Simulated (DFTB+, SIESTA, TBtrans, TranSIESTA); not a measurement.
# Green-function transport: 1,4-benzenediamine between two C chains, part 2 of 5

Aim: how much does the transmission of 1,4-benzenediamine between two C chains hang on the level of theory, and what does each level cost? The current runs along the third cell vector; the first and last atoms are layers of the leads.

SIESTA 5.4.2, TranSIESTA 5.4.2, TBtrans 5.4.2, DFTB+ 25.1 with libNEGF and DFTB+ 25.1; PBE, numerical atomic orbitals (DZP), PseudoDojo norm-conserving files converted to PSML; other levels are named step by step (the session's first sound run).

So far. Step 2 (The electrode): SIESTA lists orbital radii in bohr. The longest on the lead's atoms, 5.44 bohr, is 2.88 Å, so two such orbitals overlap up to 5.75 Å; the nearest atoms of layers two apart are 8.96 Å apart. The projectors of the pseudopotentials let the Hamiltonian reach a little farther than the overlap.

**3. The junction at zero bias, case PBE, DZP**

This step: PBE, numerical atomic orbitals (DZP), PseudoDojo norm-conserving files converted to PSML; open system by non-equilibrium Green functions (TranSIESTA 5.4.2).

The scattering region is made self-consistent with the leads attached; the density comes from a contour in the complex plane, and the charge is free to flow in or out.

DEV.fdf

```
SystemLabel DEV
NumberOfAtoms 32
NumberOfSpecies 3
%block ChemicalSpeciesLabel
  1 6 C
  2 1 H
  3 7 N
%endblock ChemicalSpeciesLabel
LatticeConstant 1.0 Ang
%block LatticeVectors
  10.797708 0.000000 0.000000
  0.000000 9.000000 0.000000
  0.000000 0.000000 26.963909
%endblock LatticeVectors
AtomicCoordinatesFormat Ang
%block AtomicCoordinatesAndAtomicSpecies
  5.398854 4.500000 0.640000 1
  5.398854 4.500000 1.920000 1
  5.398854 4.500000 3.200000 1
  5.398854 4.500000 4.480000 1
  5.398854 4.500000 5.760000 1
  5.398854 4.500000 7.040000 1
  5.398854 4.500000 8.320000 1
  5.398854 4.500000 9.600000 1
  4.555805 3.260964 10.468643 2
  6.241898 3.260961 10.468644 2
  5.398852 3.731379 10.782083 3
  5.398853 4.034995 12.147967 1
  7.547705 4.151060 12.306196 2
  3.250000 4.151062 12.306197 2
  6.597740 4.290317 12.814317 1
  4.199966 4.290319 12.814318 1
  6.597741 4.709682 14.149591 1
  4.199967 4.709684 14.149591 1
  7.547706 4.848942 14.657711 2
  3.250002 4.848942 14.657713 2
  5.398854 4.965006 14.815942 1
  5.398855 5.268621 16.181826 3
  6.241902 5.739037 16.495266 2
  4.555809 5.739039 16.495266 2
  5.398854 4.500000 17.363909 1
  5.398854 4.500000 18.643909 1
  5.398854 4.500000 19.923909 1
  5.398854 4.500000 21.203909 1
  5.398854 4.500000 22.483909 1
  5.398854 4.500000 23.763909 1
  5.398854 4.500000 25.043909 1
  5.398854 4.500000 26.323909 1
%endblock AtomicCoordinatesAndAtomicSpecies
XC.Functional GGA
XC.Authors PBE
PAO.BasisSize DZP
PAO.EnergyShift 0.01 Ry
PAO.SplitNorm 0.15
Mesh.Cutoff 300 Ry
ElectronicTemperature 300 K
Spin non-polarized
MaxSCFIterations 200
SCF.MustConverge true
SCF.DM.Tolerance 0.002
SCF.H.Tolerance 0.03 eV
TS.SCF.DM.Tolerance 0.0001
TS.SCF.H.Tolerance 2.205e-04 Ry
SCF.Mixer.Method Pulay
SCF.Mixer.Weight 0.1
SCF.Mixer.History 10
WriteMullikenPop 1
%block kgrid.MonkhorstPack
  1 0 0 0.0
  0 1 0 0.0
  0 0 6 0.0
%endblock kgrid.MonkhorstPack
%block TS.Elecs
  Left
  Right
%endblock TS.Elecs
%block TS.Elec.Left
  HS ELEC.TSHS
  chemical-potential Left
  semi-inf-direction -A3
  electrode-position 1
  bulk true
  Eta 0.0001 eV
  Out-of-core true
  tbt.Out-of-core false
%endblock TS.Elec.Left
%block TS.Elec.Right
  HS ELEC.TSHS
  chemical-potential Right
  semi-inf-direction +A3
  electrode-position end -1
  bulk true
  Eta 0.0001 eV
  Out-of-core true
  tbt.Out-of-core false
%endblock TS.Elec.Right
%block TS.ChemPots
  Left
  Right
%endblock TS.ChemPots
%block TS.ChemPot.Left
  mu V/2
  contour.eq
    begin
      C-Left
      T-Left
    end
%endblock TS.ChemPot.Left
%block TS.Contour.C-Left
  part circle
  from -40.0 eV + V/2 to -10 kT + V/2
  points 25
  method g-legendre
%endblock TS.Contour.C-Left
%block TS.Contour.T-Left
  part tail
  from prev to inf
  points 10
  method g-fermi
%endblock TS.Contour.T-Left
%block TS.ChemPot.Right
  mu -V/2
  contour.eq
    begin
      C-Right
      T-Right
    end
%endblock TS.ChemPot.Right
%block TS.Contour.C-Right
  part circle
  from -40.0 eV - V/2 to -10 kT - V/2
  points 25
  method g-legendre
%endblock TS.Contour.C-Right
%block TS.Contour.T-Right
  part tail
  from prev to inf
  points 10
  method g-fermi
%endblock TS.Contour.T-Right
TS.Elecs.Neglect.Principal true
TS.Contours.Eq.Pole 2.5 eV
%block TS.Contours.nEq
  neq
%endblock TS.Contours.nEq
%block TS.Contour.nEq.neq
  part line
  from -|V|/2 - 5 kT to |V|/2 + 5 kT
  delta 0.02 eV
  method mid-rule
%endblock TS.Contour.nEq.neq
Diag.ParallelOverK true
SaveElectrostaticPotential true
DM.UseSaveDM true
SolutionMethod transiesta
TS.Voltage 0 eV
TS.SCF.dQ.Converge false
TS.Contours.nEq.Eta 0.005 eV
```

Started as:

```
> OMP_NUM_THREADS=1 siesta DEV.fdf > dzp.scf0.out
```

Output:

```text
[set-up: chosen lines alone; mixer, timer, moment and ruler lines and repeats of a warning are left out throughout]
                           *  WELCOME TO SIESTA  *
reinit: Reading from file DEV.fdf
reinit: System Label: DEV
# WARNING: This information might be incomplete!
siesta: System type = chain
initatomlists: Number of atoms, orbitals, and projectors:     32   352   232
redata: Spin configuration                          = none
redata: Mesh Cutoff                                 =   300.0000 Ry
redata: Max. number of SCF Iter                     =      200
Total number of electrons:   106.000000
siesta: k-grid: Number of k-points = 4
ts: Voltage                                         =    0.0000 Volts
ts: Electronic temperature                          =  300.000000 K
ts: Solution method                                 =    BTD
ts:           >> Electrodes <<
ts: >> Left
ts:   Semi-infinite direction for electrode         = negative wrt. E3
ts:   Chemical shift                                =    0.000000 eV
ts:   Electronic temperature                        =  300.000000 K
ts:   Bulk H, S in electrode region                 =    T
ts: >> Right
ts:   Semi-infinite direction for electrode         = positive wrt. E3
ts:   Chemical shift                                =    0.000000 eV
ts:   Electronic temperature                        =  300.000000 K
ts:   Bulk H, S in electrode region                 =    T
ts:            >> Residual contour <<
ts:    Number of poles                              =   16
ts:          >> Equilibrium contour <<
 Left principal cell is perfect!
 Right principal cell is perfect!
Attempting to read DM, EDM from TSDE file... Failed...
Attempting to read DM from file... Failed...
transiesta: Initialization run using siesta
InitMesh: MESH = 120 x 96 x 288 = 3317760
InitMesh: Mesh cutoff (required, used) =   300.000   314.456 Ry
[...]
iscf     Eharris(eV)        E_KS(eV)     FreeEng(eV)     dDmax    Ef(eV) dHmax(eV)
   scf:    1    -4220.039411    -4244.485585    -4244.499980  1.950641 -5.502786 16.507108
   scf:    2    -4262.296391    -4256.789306    -4256.793795  0.172893 -5.571057  5.504339
   scf:    3    -4261.393119    -4259.364791    -4259.368354  0.073929 -5.305666  4.355223
   scf:    4    -4235.990706    -4253.738764    -4253.742031  0.388471 -5.030321 15.575105
   scf:    5    -4249.726353    -4251.792771    -4251.795170  0.025818 -5.217028 17.461200
   scf:    6    -4225.668188    -4254.482752    -4254.501778  0.433879 -4.287842 16.608491
   scf:    7    -4261.147686    -4258.114796    -4258.127338  0.087285 -4.279332 12.061019
   scf:    8    -4260.567785    -4262.044185    -4262.063277  0.165784 -4.314325  2.458637
   scf:    9    -4257.209595    -4260.136024    -4260.156908  0.126133 -4.340599  7.448773
   scf:   10    -4256.049499    -4261.124322    -4261.132838  0.274091 -4.211229  5.755243
   scf:   11    -4261.681014    -4261.412185    -4261.420831  0.012338 -4.214245  4.868747
   scf:   12    -4262.116792    -4261.789569    -4261.799220  0.019368 -4.224271  3.565793
   scf:   13    -4262.059803    -4261.930512    -4261.940709  0.010662 -4.229109  2.966913
   scf:   14    -4261.298517    -4262.083558    -4262.106501  0.115425 -4.283162  2.052232
   scf:   15    -4261.322048    -4261.746337    -4261.771329  0.036976 -4.298656  3.554874
   scf:   16    -4262.079302    -4262.245498    -4262.261059  0.102064 -4.258919  0.588491
   scf:   17    -4262.064149    -4262.170940    -4262.184183  0.020652 -4.248896  1.527389
   scf:   18    -4262.288443    -4262.250108    -4262.266376  0.024140 -4.259965  0.482626
   scf:   19    -4262.258772    -4262.255032    -4262.271868  0.004257 -4.261500  0.306941
   scf:   20    -4262.258708    -4262.257334    -4262.274669  0.003780 -4.263394  0.151267
   scf:   21    -4262.255798    -4262.256643    -4262.273767  0.001556 -4.263199  0.213296
   scf:   22    -4262.255713    -4262.256198    -4262.273191  0.000831 -4.263447  0.243261
   scf:   23    -4262.257353    -4262.256810    -4262.273942  0.001044 -4.263813  0.201103
   scf:   24    -4262.255482    -4262.256181    -4262.273184  0.001031 -4.263376  0.244064
[... further lines left out ...]
ts-q:    56.234    22.583     1.576    22.583     1.576  0.172E+00
ts-scf:    6    -5504.504725    -5499.557931    -5499.557931  0.102778 -4.265836  0.560590
ts-q:    56.056    22.583     1.572    22.583     1.572 -0.136E-01
ts-scf:    7    -5495.366067    -5497.589996    -5497.589996  0.081916 -4.265836  0.430157
ts-q:    56.115    22.583     1.578    22.583     1.578  0.571E-01
ts-scf:    8    -5499.690154    -5498.610345    -5498.610345  0.034681 -4.265836  0.228328
ts-q:    56.124    22.583     1.565    22.583     1.565  0.413E-01
ts-scf:    9    -5496.900145    -5497.770996    -5497.770996  0.026394 -4.265836  0.254768
ts-q:    56.169    22.583     1.576    22.583     1.576  0.107E+00
ts-scf:   10    -5499.882391    -5498.801527    -5498.801527  0.029694 -4.265836  0.213348
ts-q:    56.126    22.583     1.576    22.583     1.576  0.644E-01
ts-scf:   11    -5498.160264    -5498.503975    -5498.503975  0.009371 -4.265836  0.064323
ts-q:    56.114    22.583     1.574    22.583     1.574  0.497E-01
ts-scf:   12    -5498.136072    -5498.327661    -5498.327661  0.005253 -4.265836  0.108606
ts-q:    56.125    22.583     1.573    22.583     1.573  0.580E-01
ts-scf:   13    -5498.378995    -5498.349270    -5498.349270  0.002017 -4.265836  0.036825
ts-q:    56.130    22.583     1.573    22.583     1.573  0.634E-01
ts-scf:   14    -5498.427429    -5498.385713    -5498.385713  0.000887 -4.265836  0.010352
ts-q:    56.128    22.583     1.573    22.583     1.573  0.613E-01
ts-scf:   15    -5498.324289    -5498.356016    -5498.356016  0.000980 -4.265836  0.003450
ts-q:    56.129    22.583     1.573    22.583     1.573  0.619E-01
ts-scf:   16    -5498.370293    -5498.362890    -5498.362890  0.000197 -4.265836  0.000308
ts-q:    56.129    22.583     1.573    22.583     1.573  0.620E-01
ts-scf:   17    -5498.365418    -5498.364087    -5498.364087  0.000045 -4.265836  0.000382
SCF Convergence by DM+H criterion
max |DM_out - DM_in|         :     0.0000453828
max |H_out - H_in|      (eV) :     0.0003816473
     Q(TS) - Q(dev)          :     0.0620063104
SCF cycle converged after 17 iterations
[...]
siesta: E_KS(eV) =            -4264.1226
[...]
Max    4.850102    constrained
[...]
Max    4.850102    constrained
[...]
transiesta: Charge distribution, target =    106.00000
Total charge                  [Q]  :    106.06201
Device                        [D]  :     56.12892
Left                          [E1] :    22.58302
Left                 / device [C1] :     1.57318
Right                         [E2] :    22.58302
Right                / device [C2] :     1.57318
Other                         [O]  :      1.62067
Excess charge                [dQ]  :  6.20063E-02
[...]
siesta: Final energy (eV):
siesta:  Band Struct. =   -1504.067342
siesta:       Kinetic =    2952.648572
siesta:       Hartree =    7175.102837
siesta:         Edftu =       0.000000
siesta:       Eso     =       0.000000
siesta:    Ext. field =       0.000000
siesta:         Exch. =   -1387.981321
siesta:         Corr. =    -124.987926
siesta:     Bulk bias =       0.000000
siesta:   Exch.-corr. =   -1512.969247
siesta:  Ion-electron =  -17138.577406
siesta:       Ion-ion =    4259.672643
siesta:       Ekinion =       0.000000
siesta: D3 dispersion =       0.000000
siesta:         Total =   -4264.122600
ts:         E-dN  =       0.000000
ts:     Band Stru =    -923.096037
ts:       Kinetic =    1655.585737
ts:      Ion-elec =  -17075.756057
ts:         Total =   -5498.364087
siesta:         Fermi =      -4.265836
siesta: Atomic forces (eV/Ang):
siesta:      1    0.000000    0.000426    0.645555
siesta:      2    0.000000    0.000816   -0.744474
siesta:      3   -0.000000   -0.008857    0.786681
siesta:      4   -0.000000   -0.010437   -1.160507
siesta:      5    0.000000    0.051069    0.693848
siesta:      6    0.000001    0.286263   -0.664354
siesta:      7   -0.000003   -1.137948    3.030723
siesta:      8    0.000011    4.850099   -1.671908
siesta:      9   -0.859483   -1.829743    0.677251
siesta:     10    0.859466   -1.829740    0.677248
siesta:     11    0.000012   -1.694980   -1.661927
siesta:     12   -0.000024    1.223934    0.863640
siesta:     13    0.764983   -0.110931   -0.393535
siesta:     14   -0.764955   -0.110925   -0.393517
siesta:     15    0.752903    0.197283    0.730588
siesta:     16   -0.752898    0.197261    0.730520
siesta:     17    0.752869   -0.197270   -0.730574
siesta:     18   -0.752911   -0.197265   -0.730523
siesta:     19    0.764989    0.110924    0.393531
siesta:     20   -0.764967    0.110927    0.393520
siesta:     21    0.000017   -1.223945   -0.863661
siesta:     22   -0.000008    1.695005    1.661942
siesta:     23    0.859466    1.829730   -0.677256
siesta:     24   -0.859457    1.829731   -0.677254
siesta:     25   -0.000006   -4.850102    1.671910
siesta:     26    0.000001    1.137948   -3.030724
siesta:     27   -0.000000   -0.286263    0.664354
siesta:     28   -0.000000   -0.051069   -0.693849
siesta:     29    0.000000    0.010436    1.160507
siesta:     30    0.000000    0.008857   -0.786681
siesta:     31   -0.000000   -0.000816    0.744474
siesta:     32   -0.000000   -0.000426   -0.645555
siesta: ----------------------------------------
siesta:    Tot    0.000007   -0.000004   -0.000006
[...]
WARNING: BASIS_ENTHALPY and BASIS_HARRIS_ENTHALPY files are deprecated. They will be removed in future releases.
[...]
Mulliken Atomic Populations:
Atom #   charge [q] valence [e]  Species
     1    -0.016203    4.016203  C
     2    -0.021899    4.021899  C
     3    -0.017414    4.017414  C
     4    -0.037448    4.037448  C
     5    -0.041805    4.041805  C
     6    -0.045183    4.045183  C
     7    -0.073971    4.073971  C
     8    -0.270925    4.270925  C
     9    -0.093205    1.093205  H
    10    -0.093205    1.093205  H
    11     0.766309    4.233691  N
    12    -0.014319    4.014319  C
    13    -0.224087    1.224087  H
    14    -0.224087    1.224087  H
    15     0.188219    3.811781  C
    16     0.188219    3.811781  C
    17     0.188219    3.811781  C
    18     0.188219    3.811781  C
    19    -0.224087    1.224087  H
    20    -0.224087    1.224087  H
    21    -0.014319    4.014319  C
    22     0.766309    4.233691  N
    23    -0.093205    1.093205  H
    24    -0.093204    1.093204  H
    25    -0.270925    4.270925  C
    26    -0.073971    4.073971  C
    27    -0.045183    4.045183  C
    28    -0.041805    4.041805  C
    29    -0.037448    4.037448  C
    30    -0.017414    4.017414  C
    31    -0.021899    4.021899  C
    32    -0.016203    4.016203  C
--------------------
 Total    -0.062006
[...]
dhscf: Vacuum level (max, mean) =    0.015008   -0.998353 eV
[...]
InitMesh               1       0.028       0.028     0.02
[...]
Job completed
Job completed
```

Run time: 2.6 min. Hardware: 1 MPI rank of Intel Xeon Platinum 8559C (Emerald Rapids), shared host; peak memory 0.68 GiB.

Numbers from this step:

| Property | Result |
| --- | --- |
| orbitals | 352 |
| excess charge of the open region | 0.062 e |

The open region is not held to a fixed charge; it ends 0.062 electron over neutrality, which can shift levels. The largest force on an atom between the electrode layers and over 3 Å from them is 2.4 eV/Å, so this geometry lies well off its minimum at this level.

[end of part 2 of 5]

[Logs are printed without paths, hosts, clocks, repeated set-up lines and the standing remarks that a program may print on its own settings, such as how far it seeks lower states.]

[Hosts, paths, dates, database ids (printed as entryN), source tags and the programs' standing remarks are cut or masked in the printed files.]

[The hand estimate by Mott's formula is printed only where it lies within 25 % of the full integral.]
